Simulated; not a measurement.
# Pb/ZrS2/Y under bias

Aim: the current through Pb/ZrS2/Y at finite bias, with the potential solved under that bias. The lower electrode is Pb fcc(111), the upper one Y hcp(0001); the barrier is ZrS2 1T layers (two layers in the relaxed core). In the first transport cell, after relaxation, the nearest pair of electrode and barrier is Pb–S at 3.45 Å, at a slant, too long for a bond, at the lower face and Y–S at 2.66 Å, along the normal, at the upper one. A gap without bonds adds to the barrier. All share a net of side 3.557 Å, which strains the lower electrode by +0.0 %, the upper one by -2.8 % and the barrier by -3.1 %, against typed lattice constants near PBE's. The first steps treat the bulk electrodes alone.

Program: an electronic-structure code. Level of theory: PBE+D3(BJ) DFT, plane waves, PAW files, in the first sound run; inputs show where later runs differ. Results are calculated unless marked as measured.

**1. Set-up**

Symmetry: Fm-3m, No. 225, cubic system. Conventional cell: a = 5.030 Å, b = 5.030 Å, c = 5.030 Å, α = 90.00°, β = 90.00°, γ = 90.00°. Pb has 12 Pb at 3.56 Å nearest.

**2. The strained electrode, 3 atoms, electrode Pb fcc(111)**

The electrode is held to the junction's net and relaxed along the normal; its spacing is used for the ideal lead layers.

Input file input.yaml:

```yaml
crystal:
  lattice:
    - [3.557, 0.0, 0.0]
    - [-1.7785, 3.0804523613, 0.0]
    - [0.0, 0.0, 8.711781945]
  atoms:
    - { symbol: Pb, position: [0.0, 0.0, 0.0] }
    - { symbol: Pb, position: [0.3333333333, 0.6666666667, 0.3333333333] }
    - { symbol: Pb, position: [0.6666666667, 0.3333333333, 0.6666666667] }
kpoints:
  mp_grid: { grid: [12, 12, 4] }
scf:
  occupations: { method: fermi_dirac, width: 0.1 }
  max_iter: 150
hamiltonian:
  xc: pbe
  dispersion: d3bj
relax:
  f_tol: 0.01
  max_steps: 40
  cell: { fix: [a, b, angles] }
```

Launch:

```
dft run input.yaml --threads 4 --pin off --max-ram 16384MiB --backend cpu --events-out ev --progress --plain --runs-dir out
```

Numbers of over 12 decimals in the logs are rounded to 6 here.

Output:

```text
Engine: dft, aarch64-unknown-linux-gnu
Pseudopotentials: kind: paw
Pseudopotential: Pb, paw, valence charge 14, recommended cutoff 420 eV (normal), Pb.paw
Functional definition: PBE
  parameter kappa = 0.804
  parameter beta = 0.066725
  exchange = pbe_x(kappa = kappa, mu = beta*pi^2/3)
  correlation = pbe_c(beta = beta)
Crystal: 3 atoms, lattice volume = 95.456 Å³
Basis set: ecut = 420 eV, 1835 PW (Γ), exchange–correlation on 48×48×120 points (8 copies of the dense FFT grid, shifted against one another)
Bands: 26, of which v1, the nominal top of the filled ones, is band 21 counted from 1 (20 counted from 0)
Symmetry: 36 space group operations
Space group: R-3m (ITA 166), of the structure as read, at distance tolerance 4.6e-5 Å
k-points: 69 of 576
Non-local potential: Pb, projectors of the file, l = 0: 2, l = 1: 2, l = 2: 2, l = 3: 2
PAW form: soft (Blöchl's): semilocal exchange-correlation on the pseudo side does not see the compensation charge
PAW one-centre angular grid: Pb, 590 points (default); XC on 64 Gauss nodes
Initial density: superposition of atomic densities (neutral atoms: chi_scale 0, normalization atom), corrected by the library's trained network
Initial wavefunctions: pseudopotential atomic-orbital guess
Functional: x = pbe(κ = 0.804, μ = 0.219515), c = pbe(β = 0.066725)
SCF iter   1: F=—  HF=-35720.450335 eV  |F-HF|=—  |Δ(HF+E_count)|=         —  Δρ=5.07e-4  dr2=2.10e-4  ethr=1.77e-3  ⟨swp⟩=6.5  Hψ=8408  notcnv=0
preconditioner: auto → Kerker (q_TF=auto, 2.379 Å⁻¹)  [metal: Δε(μ)=0.072 eV  Ē_g=16.213 eV  σ=0.100 eV  W_gap=0.18  n_scr=24 (ndim 8)  ℏωp=24.6 eV  f_vac=0.000  D(μ)=1.63/eV (n_scr^D=4)]
SCF iter   2: F=—  HF=-35720.448071 eV  |F-HF|=—  |Δ(HF+E_count)|=   2.26e-3  Δρ=4.33e-4  dr2=1.06e-4  ethr=5.00e-7  ⟨swp⟩=3.0  Hψ=4527  notcnv=0
SCF iter   3: F=—  HF=-35720.448129 eV  |F-HF|=—  |Δ(HF+E_count)|=   5.72e-5  Δρ=1.90e-4  dr2=2.59e-5  ethr=2.52e-7  ⟨swp⟩=1.7  Hψ=1911  notcnv=0
SCF iter   4: F=—  HF=-35720.448125 eV  |F-HF|=—  |Δ(HF+E_count)|=   3.63e-6  Δρ=5.00e-5  dr2=2.18e-6  ethr=6.16e-8  ⟨swp⟩=2.6  Hψ=2797  notcnv=0
SCF iter   5: F=—  HF=-35720.448125 eV  |F-HF|=—  |Δ(HF+E_count)|=   7.65e-8  Δρ=1.63e-5  dr2=2.65e-7  ethr=5.19e-9  ⟨swp⟩=2.4  Hψ=2628  notcnv=0
SCF iter   6: F=-35720.448125 eV  HF=-35720.448125 eV  |F-HF|=5.79e-9  |Δ(HF+E_count)|=   9.12e-8  Δρ=3.67e-6  dr2=1.47e-8  ethr=2.38e-10  ⟨swp⟩=4.1  Hψ=6435  notcnv=0
SCF 1 converged in 6 iterations: F = -35720.448125 eV  dr2 = 1.47e-8
  greatest PAW one-centre occupation: 0.978 electrons in one spin orbital (limit 2), on the Pb atom at site 2 (counted from 0), in its partial waves of l = 2
relax step   1: F+E_penalty+E_count = -35720.44812477 eV  Δ(F+E_penalty+E_count) = +0.000e0 eV  max|allowed force component| = 1.474e-26 eV/Å  Δτ_max = 0.0000 Å  P = -1.752 GPa  Ω = 95.456 Å³  fix = [a, b, alpha, beta, gamma]  reactions: a -1.494, b -1.494 GPa  (6 SCF iters, dr2 threshold 1.00e-7 eV, accepted)
Crystal: 3 atoms, lattice volume = 93.061 Å³
Basis set: ecut = 420 eV, 1811 PW (Γ), exchange–correlation on 48×48×120 points (8 copies of the dense FFT grid, shifted against one another)
Initial density: handed on by an earlier stage of this run
Initial wavefunctions: those handed on with the density
iter 1 solved again at ethr=6.77e-7 eV; its pass at ethr=3.10e-3 eV (dr2=2.84e-4 eV) is discarded
SCF iter   1: F=—  HF=-35720.469968 eV  |F-HF|=—  |Δ(HF+E_count)|=         —  Δρ=5.44e-4  dr2=4.22e-4  ethr=6.77e-7  ⟨swp⟩=2.9  Hψ=12044  notcnv=0
preconditioner: auto → Kerker (q_TF=auto, 2.389 Å⁻¹)  [metal: Δε(μ)=0.038 eV  Ē_g=16.275 eV  σ=0.100 eV  W_gap=0.10  n_scr=24 (ndim 8)  ℏωp=24.9 eV  f_vac=0.000  D(μ)=1.60/eV (n_scr^D=4)]
SCF iter   2: F=—  HF=-35720.469902 eV  |F-HF|=—  |Δ(HF+E_count)|=   6.62e-5  Δρ=3.55e-4  dr2=1.89e-4  ethr=6.77e-7  ⟨swp⟩=1.3  Hψ=2088  notcnv=0
SCF iter   3: F=—  HF=-35720.469849 eV  |F-HF|=—  |Δ(HF+E_count)|=   5.28e-5  Δρ=7.15e-5  dr2=7.97e-6  ethr=4.49e-7  ⟨swp⟩=2.4  Hψ=2587  notcnv=0
SCF iter   4: F=—  HF=-35720.469848 eV  |F-HF|=—  |Δ(HF+E_count)|=   9.83e-7  Δρ=2.26e-5  dr2=3.48e-7  ethr=1.90e-8  ⟨swp⟩=2.2  Hψ=2330  notcnv=0
SCF iter   5: F=-35720.469849 eV  HF=-35720.469849 eV  |F-HF|=4.45e-9  |Δ(HF+E_count)|=   2.73e-7  Δρ=3.26e-6  dr2=7.32e-9  ethr=7.14e-10  ⟨swp⟩=4.3  Hψ=5474  notcnv=0
SCF 2 converged in 5 iterations: F = -35720.469849 eV  dr2 = 7.32e-9
relax step   2: F+E_penalty+E_count = -35720.46984857 eV  Δ(F+E_penalty+E_count) = -2.172e-2 eV  max|allowed force component| = 4.722e-26 eV/Å  Δτ_max = 0.0000 Å  P = -0.721 GPa  Ω = 93.061 Å³  energy of the carried Pulay correction = +3.386e-4 eV  fix = [a, b, alpha, beta, gamma]  reactions: a -0.822, b -0.822 GPa  (5 SCF iters, dr2 threshold 3.00e-7 eV, accepted)
Crystal: 3 atoms, lattice volume = 92.347 Å³
Basis set: ecut = 420 eV, 1799 PW (Γ), exchange–correlation on 48×48×120 points (8 copies of the dense FFT grid, shifted against one another)
iter 1 solved again at ethr=6.97e-8 eV; its pass at ethr=3.10e-3 eV (dr2=2.93e-5 eV) is discarded
SCF iter   1: F=—  HF=-35720.470936 eV  |F-HF|=—  |Δ(HF+E_count)|=         —  Δρ=1.62e-4  dr2=3.57e-5  ethr=6.97e-8  ⟨swp⟩=3.2  Hψ=11755  notcnv=0
preconditioner: auto → Kerker (q_TF=auto, 2.393 Å⁻¹)  [metal: Δε(μ)=0.045 eV  Ē_g=16.301 eV  σ=0.100 eV  W_gap=0.11  n_scr=24 (ndim 8)  ℏωp=25.0 eV  f_vac=0.000  D(μ)=1.59/eV (n_scr^D=4)]
SCF iter   2: F=—  HF=-35720.470928 eV  |F-HF|=—  |Δ(HF+E_count)|=   8.58e-6  Δρ=1.06e-4  dr2=1.61e-5  ethr=6.97e-8  ⟨swp⟩=1.0  Hψ=1794  notcnv=0
SCF iter   3: F=—  HF=-35720.470924 eV  |F-HF|=—  |Δ(HF+E_count)|=   3.50e-6  Δρ=2.05e-5  dr2=6.04e-7  ethr=3.84e-8  ⟨swp⟩=2.7  Hψ=3297  notcnv=0
SCF iter   4: F=-35720.470924 eV  HF=-35720.470924 eV  |F-HF|=1.37e-8  |Δ(HF+E_count)|=   2.20e-8  Δρ=5.57e-6  dr2=2.52e-8  ethr=7.14e-10  ⟨swp⟩=4.2  Hψ=5529  notcnv=0
SCF 3 converged in 4 iterations: F = -35720.470924 eV  dr2 = 2.52e-8
relax step   3: F+E_penalty+E_count = -35720.47092408 eV  Δ(F+E_penalty+E_count) = -1.076e-3 eV  max|allowed force component| = 7.154e-27 eV/Å  Δτ_max = 0.0000 Å  P = -0.372 GPa  Ω = 92.347 Å³  energy of the carried Pulay correction = +4.423e-4 eV  fix = [a, b, alpha, beta, gamma]  reactions: a -0.604, b -0.604 GPa  (4 SCF iters, dr2 threshold 3.00e-7 eV, accepted)
[...]
relax step   4: F+E_penalty+E_count = -35720.47093784 eV  Δ(F+E_penalty+E_count) = -1.375e-5 eV  max|allowed force component| = 3.603e-26 eV/Å  Δτ_max = 0.0000 Å  P = -0.426 GPa  Ω = 92.454 Å³  energy of the carried Pulay correction = +4.267e-4 eV  fix = [a, b, alpha, beta, gamma]  reactions: a -0.637, b -0.637 GPa  (3 SCF iters, dr2 threshold 2.08e-8 eV, accepted)
Initial wavefunctions: pseudopotential atomic-orbital guess (no wavefunctions were taken with the density)
iter 1 solved again at ethr=1.32e-7 eV; its pass at ethr=3.10e-3 eV (dr2=5.53e-5 eV) is discarded
SCF iter   1: F=—  HF=-35720.470543 eV  |F-HF|=—  |Δ(HF+E_count)|=         —  Δρ=5.21e-5  dr2=4.50e-7  ethr=1.32e-7  ⟨swp⟩=3.3  Hψ=13691  notcnv=0
SCF iter   2: F=—  HF=-35720.470540 eV  |F-HF|=—  |Δ(HF+E_count)|=   2.74e-6  Δρ=2.71e-5  dr2=1.13e-7  ethr=1.07e-9  ⟨swp⟩=2.8  Hψ=3304  notcnv=0
SCF iter   3: F=—  HF=-35720.470540 eV  |F-HF|=—  |Δ(HF+E_count)|=   1.43e-7  Δρ=3.43e-6  dr2=3.69e-9  ethr=2.69e-10  ⟨swp⟩=2.6  Hψ=3371  notcnv=0
SCF iter   4: F=—  HF=-35720.470540 eV  |F-HF|=—  |Δ(HF+E_count)|=   1.76e-9  Δρ=3.27e-7  dr2=1.44e-10  ethr=8.78e-12  ⟨swp⟩=3.0  Hψ=3465  notcnv=0
SCF iter   5: F=-35720.470540 eV  HF=-35720.470540 eV  |F-HF|=1.46e-11  |Δ(HF+E_count)|=  1.46e-11  Δρ=1.29e-7  dr2=1.37e-11  ethr=1.00e-12  ⟨swp⟩=6.0  Hψ=8161  notcnv=0
SCF 5 converged in 5 iterations: F = -35720.470540 eV  dr2 = 1.37e-11
relax step   5: F+E_penalty+E_count = -35720.47054010 eV  Δ(F+E_penalty+E_count) = +3.977e-4 eV  max|allowed force component| = 1.213e-28 eV/Å  Δτ_max = 0.0000 Å  P = -0.428 GPa  Ω = 92.454 Å³  fix = [a, b, alpha, beta, gamma]  reactions: a -0.638, b -0.638 GPa  stress off target by 7.32e-3 GPa on what of the cell is left free  SCF on the basis re-selected at this cell (its energy is not comparable with the rows above)  (5 SCF iters)
basis re-selected at this cell: Δ(F+E_penalty+E_count) = +3.977e-4 eV, ΔP = -0.002 GPa vs the last step (what re-selecting the basis moved, of the pressure what is left beyond the Pulay correction that the steps carried, after the strain that the cell walked since its last selection, with what the two solves' SCF thresholds leave and, on support functions, any second-order correction that the steps lacked; it is no m [...]
SCF converged after 5 iterations
Free energy (F): -35720.470540 eV
Harris-Foulkes:  -35720.470540 eV  (|F-HF|=1.46e-11)
Internal energy: -35720.419696 eV  (E = F + TS)
E sigma→0 (E₀):  -35720.445118 eV
Entropy (-TS):   -0.050844 eV (-16.948 meV/atom)
Fermi energy:    10.739858 eV
--- Per-component energies (eV) ---
  E_band       = -119.663246
  E_kinetic    = 866.658269
  E_local      = -3078.653363  (includes V_loc(G=0)·N_el)
  E_nonlocal   = 1048.609767
  E_hartree    = 1222.581552
  E_xc         = -662.428396
  E_vxc        = -397.592816  (∫ρ·V_xc dr)
  E_paw        = -31216.452557  (= ΣΔE_a)
  E_vpaw       = -1003.848255  (= ΣTr[D̂ρ^β])
  E_aug_tail   = 0.000144  (compensation charges beyond the density's cutoff)
  E_ewald      = -3899.525663
  E_disp       = -1.209451  (pairwise vdW)
  E_smearing   = -0.050844  (= −TS)
  E_closure    = 0.000000  (closes the sum)
  Σ components = -35720.470540   (vs F -35720.470540, Δ=0.00e0)
--- Forces (eV/Å), atoms counted from 1 ---
  atom   1  Pb     0.00000000     0.00000000     0.00000000
  atom   2  Pb     0.00000000    -0.00000000     0.00000000
  atom   3  Pb    -0.00000000     0.00000000     0.00000000
  max |Σ_I F_I| component: 1.75e-28 eV/Å
--- Stress (GPa, compression-positive) ---
       -0.638105       0.000000       0.000000
       -0.000000      -0.638105      -0.000000
        0.000000      -0.000000      -0.007318
  P = ⅓ Tr σ = -0.4278 GPa (-4.278 kbar)
--- Relaxed structure (4 steps of the walk, 4 accepted, 1 SCFs on fresh bases) ---
  F+E_penalty+E_count = -35720.47054010 eV   max|allowed force component| = 1.213e-28 eV/Å   (the final SCF, on the basis selected at the relaxed cell)
  cell:  # Å, volume = 92.4538 Å³
    - [3.557000, 0, 0]
    - [-1.778500, 3.080452, 0]
    - [0, 0, 8.437743]
  atoms:
    - { symbol: Pb, position: [0, 0, 0] }
    - { symbol: Pb, position: [0.333333, 0.666667, 0.333333] }
    - { symbol: Pb, position: [0.666667, 0.333333, 0.666667] }
```

The job ended after 8.8 s (4 threads of Arm Neoverse V2, shared host; peak memory 0.47 GiB; 32 s of CPU time).

Relaxation path:

```csv
step,energy less that of the first step (eV),largest force component (eV/Å),pressure (GPa),volume (Å³)
1,0.0000,0.0000,-1.75,95.46
2,-0.0217,0.0000,-0.72,93.06
3,-0.0228,0.0000,-0.37,92.35
4,-0.0228,0.0000,-0.43,92.45
5*,-0.0224,0.0000,-0.43,92.45
```

Relaxation steps marked * repeat the geometry before them on a plane-wave basis chosen anew for their cell, so energy and pressure can jump there.

Forces are held to the 36 operations that the run works with; a distortion that breaks them can't arise in this run.

```csv
cell as run,before,after,change
a (Å),3.557,3.557,+0.0 %
b (Å),3.557,3.557,+0.0 %
c (Å),8.712,8.438,-3.1 %
volume (Å³/atom),31.82,30.82,-3.1 %
```

Final coordinates:

```xyz
3
Lattice="3.5570 0.0000 0.0000 -1.7785 3.0805 0.0000 0.0000 0.0000 8.4377" Properties=species:S:1:pos:R:3 pbc="T T T"
Pb    0.0000    0.0000    0.0000
Pb    0.0000    2.0536    2.8126
Pb    1.7785    1.0268    5.6252
```

This step gave:

| Item | Value |
| --- | --- |
| free energy | -35720.4705 eV |
| Fermi energy | 10.74 eV |
| pressure | -0.4278 GPa |

**3. Layer spacing of the electrode, 2 atoms, electrode Y hcp(0001)**

System of this step: Y. The structure is hexagonal, space group P6_3/mmc (No. 194). The conventional cell has a = 3.557 Å, b = 3.557 Å, c = 5.782 Å, α = 90.00°, β = 90.00°, γ = 120.00°. Nearest to Y lie 12 Y at 3.55 to 3.56 Å.

The electrode is held to the junction's net and relaxed along the normal; its spacing is used for the ideal lead layers.

input.yaml, the sections that differ from step 2:

```yaml
crystal:
  lattice:
    - [3.557, 0.0, 0.0]
    - [-1.7785, 3.0804523613, 0.0]
    - [0.0, 0.0, 5.7816959016]
  atoms:
    - { symbol: "Y", position: [0.0, 0.0, 0.0] }
    - { symbol: "Y", position: [0.3333333333, 0.6666666667, 0.5] }
kpoints:
  mp_grid: { grid: [12, 12, 5] }
# scf, hamiltonian, relax: as in step 2
```

Output:

```text
[...]
Crystal: 2 atoms, lattice volume = 63.351 Å³
Basis set: ecut = 420 eV, 1237 PW (Γ), exchange–correlation on 48×48×80 points (8 copies of the dense FFT grid, shifted against one another)
Bands: 15, of which v1, the nominal top of the filled ones, is band 11 counted from 1 (10 counted from 0)
Symmetry: 24 space group operations
[...]
k-points: 57 of 720
[...]
SCF iter   1: F=—  HF=-7698.069352 eV  |F-HF|=—  |Δ(HF+E_count)|=         —  Δρ=1.52e-3  dr2=9.79e-4  ethr=1.77e-3  ⟨swp⟩=4.4  Hψ=3736  notcnv=0
[...]
SCF iter   6: F=-7698.070043 eV  HF=-7698.070043 eV  |F-HF|=6.28e-9  |Δ(HF+E_count)|=   5.86e-8  Δρ=4.63e-6  dr2=1.01e-8  ethr=2.10e-10  ⟨swp⟩=1.6  Hψ=2832  notcnv=0
SCF 1 converged in 6 iterations: F = -7698.070043 eV  dr2 = 1.01e-8
[...]
relax step   1: F+E_penalty+E_count = -7698.07004311 eV  Δ(F+E_penalty+E_count) = +0.000e0 eV  max|allowed force component| = 1.850e-17 eV/Å  Δτ_max = 0.0000 Å  P = -0.177 GPa  Ω = 63.351 Å³  fix = [a, b, alpha, beta, gamma]  reactions: a +0.574, b +0.574 GPa  (6 SCF iters, dr2 threshold 1.00e-7 eV, accepted)
Crystal: 2 atoms, lattice volume = 62.235 Å³
Basis set: ecut = 420 eV, 1213 PW (Γ), exchange–correlation on 48×48×80 points (8 copies of the dense FFT grid, shifted against one another)
[...]
SCF iter   4: F=-7698.076895 eV  HF=-7698.076895 eV  |F-HF|=3.40e-9  |Δ(HF+E_count)|=   1.29e-7  Δρ=4.94e-6  dr2=1.05e-8  ethr=9.09e-10  ⟨swp⟩=4.0  Hψ=2837  notcnv=0
SCF 2 converged in 4 iterations: F = -7698.076895 eV  dr2 = 1.05e-8
relax step   2: F+E_penalty+E_count = -7698.07689461 eV  Δ(F+E_penalty+E_count) = -6.851e-3 eV  max|allowed force component| = 3.816e-17 eV/Å  Δτ_max = 0.0000 Å  P = +0.573 GPa  Ω = 62.235 Å³  energy of the carried Pulay correction = +2.825e-5 eV  fix = [a, b, alpha, beta, gamma]  reactions: a +0.987, b +0.987 GPa  (4 SCF iters, dr2 threshold 2.00e-7 eV, accepted)
Crystal: 2 atoms, lattice volume = 62.035 Å³
Basis set: ecut = 420 eV, 1201 PW (Γ), exchange–correlation on 48×48×80 points (8 copies of the dense FFT grid, shifted against one another)
[...]
SCF iter   3: F=-7698.077050 eV  HF=-7698.077050 eV  |F-HF|=1.90e-9  |Δ(HF+E_count)|=   1.36e-7  Δρ=5.06e-6  dr2=1.34e-8  ethr=7.39e-10  ⟨swp⟩=2.7  Hψ=3265  notcnv=0
SCF 3 converged in 3 iterations: F = -7698.077050 eV  dr2 = 1.34e-8
relax step   3: F+E_penalty+E_count = -7698.07704961 eV  Δ(F+E_penalty+E_count) = -1.550e-4 eV  max|allowed force component| = 7.286e-17 eV/Å  Δτ_max = 0.0000 Å  P = +0.714 GPa  Ω = 62.035 Å³  energy of the carried Pulay correction = +3.340e-5 eV  fix = [a, b, alpha, beta, gamma]  reactions: a +1.064, b +1.064 GPa  (3 SCF iters, dr2 threshold 1.63e-7 eV, accepted)
[...]
SCF iter   4: F=-7698.077015 eV  HF=-7698.077015 eV  |F-HF|=1.82e-12  |Δ(HF+E_count)|=  5.46e-12  Δρ=1.67e-7  dr2=9.24e-12  ethr=1.00e-12  ⟨swp⟩=3.5  Hψ=3915  notcnv=0
SCF 4 converged in 4 iterations: F = -7698.077015 eV  dr2 = 9.24e-12
relax step   4: F+E_penalty+E_count = -7698.07701530 eV  Δ(F+E_penalty+E_count) = +3.431e-5 eV  max|allowed force component| = 7.517e-17 eV/Å  Δτ_max = 0.0000 Å  P = +0.715 GPa  Ω = 62.035 Å³  fix = [a, b, alpha, beta, gamma]  reactions: a +1.064, b +1.064 GPa  stress off target by 1.54e-2 GPa on what of the cell is left free  SCF on the basis re-selected at this cell (its energy is not comparable with the rows above)  (4 SCF iters)
[...]
SCF converged after 4 iterations
Free energy (F): -7698.077015 eV
[...]
Internal energy: -7697.955794 eV  (E = F + TS)
E sigma→0 (E₀):  -7698.016405 eV
Entropy (-TS):   -0.121221 eV (-60.611 meV/atom)
Fermi energy:    10.000211 eV
[...]
--- Stress (GPa, compression-positive) ---
        1.064188       0.000000       0.000000
        0.000000       1.064188      -0.000000
        0.000000      -0.000000       0.015398
  P = ⅓ Tr σ = 0.7146 GPa (7.146 kbar)
--- Relaxed structure (3 steps of the walk, 3 accepted, 1 SCFs on fresh bases) ---
[...]
cell:  # Å, volume = 62.0350 Å³
    - [3.557000, 0, 0.0]
    - [-1.778500, 3.080452, 0.0]
    - [0.0, 0.0, 5.661587]
  atoms:
    - { symbol: Y, position: [9.251858539620023e-18, -5.08852219630634e-17, 0] }
    - { symbol: Y, position: [0.333333, 0.666667, 0.5] }
```

Run time: 2.3 s. Hardware: 4 threads; peak memory 0.36 GiB; 8.4 s of CPU time.

The steps of the relaxation:

```csv
step,energy less that of the first step (eV),largest force component (eV/Å),pressure (GPa),volume (Å³)
1,0.0000,0.0000,-0.18,63.35
2,-0.0069,0.0000,0.57,62.23
3,-0.0070,0.0000,0.71,62.03
4*,-0.0070,0.0000,0.71,62.03
```

Relaxation steps marked * repeat the geometry before them on a plane-wave basis chosen anew for their cell, so energy and pressure can jump there.

The run keeps the 24 symmetry operations that it works with, so distortions that break them were not tested.

```csv
"conventional cell, symmetrised",before,after,change
a (Å),3.557,3.557,+0.0 %
b (Å),3.557,3.557,+0.0 %
c (Å),5.782,5.662,-2.1 %
volume (Å³/atom),31.68,31.02,-2.1 %
```

The relaxed structure:

```xyz
2
Lattice="3.5570 0.0000 0.0000 -1.7785 3.0805 0.0000 0.0000 0.0000 5.6616" Properties=species:S:1:pos:R:3 pbc="T T T"
Y     0.0000    0.0000    0.0000
Y     0.0000    2.0536    2.8308
```

This step gave:

```yaml
free_energy: -7698.0770 eV
fermi_energy: 10.00 eV
pressure: 0.7146 GPa
```

The cell shrank by 2.1 % in volume.

(Part 1 of 5 ends here.)

[Logs are printed without paths, hosts, clocks, repeated set-up lines and the standing remarks that a program may print on its own settings, such as how far it seeks lower states.]

[Hosts, paths, dates, database ids (printed as entryN), source tags and the programs' standing remarks are cut or masked in the printed files.]
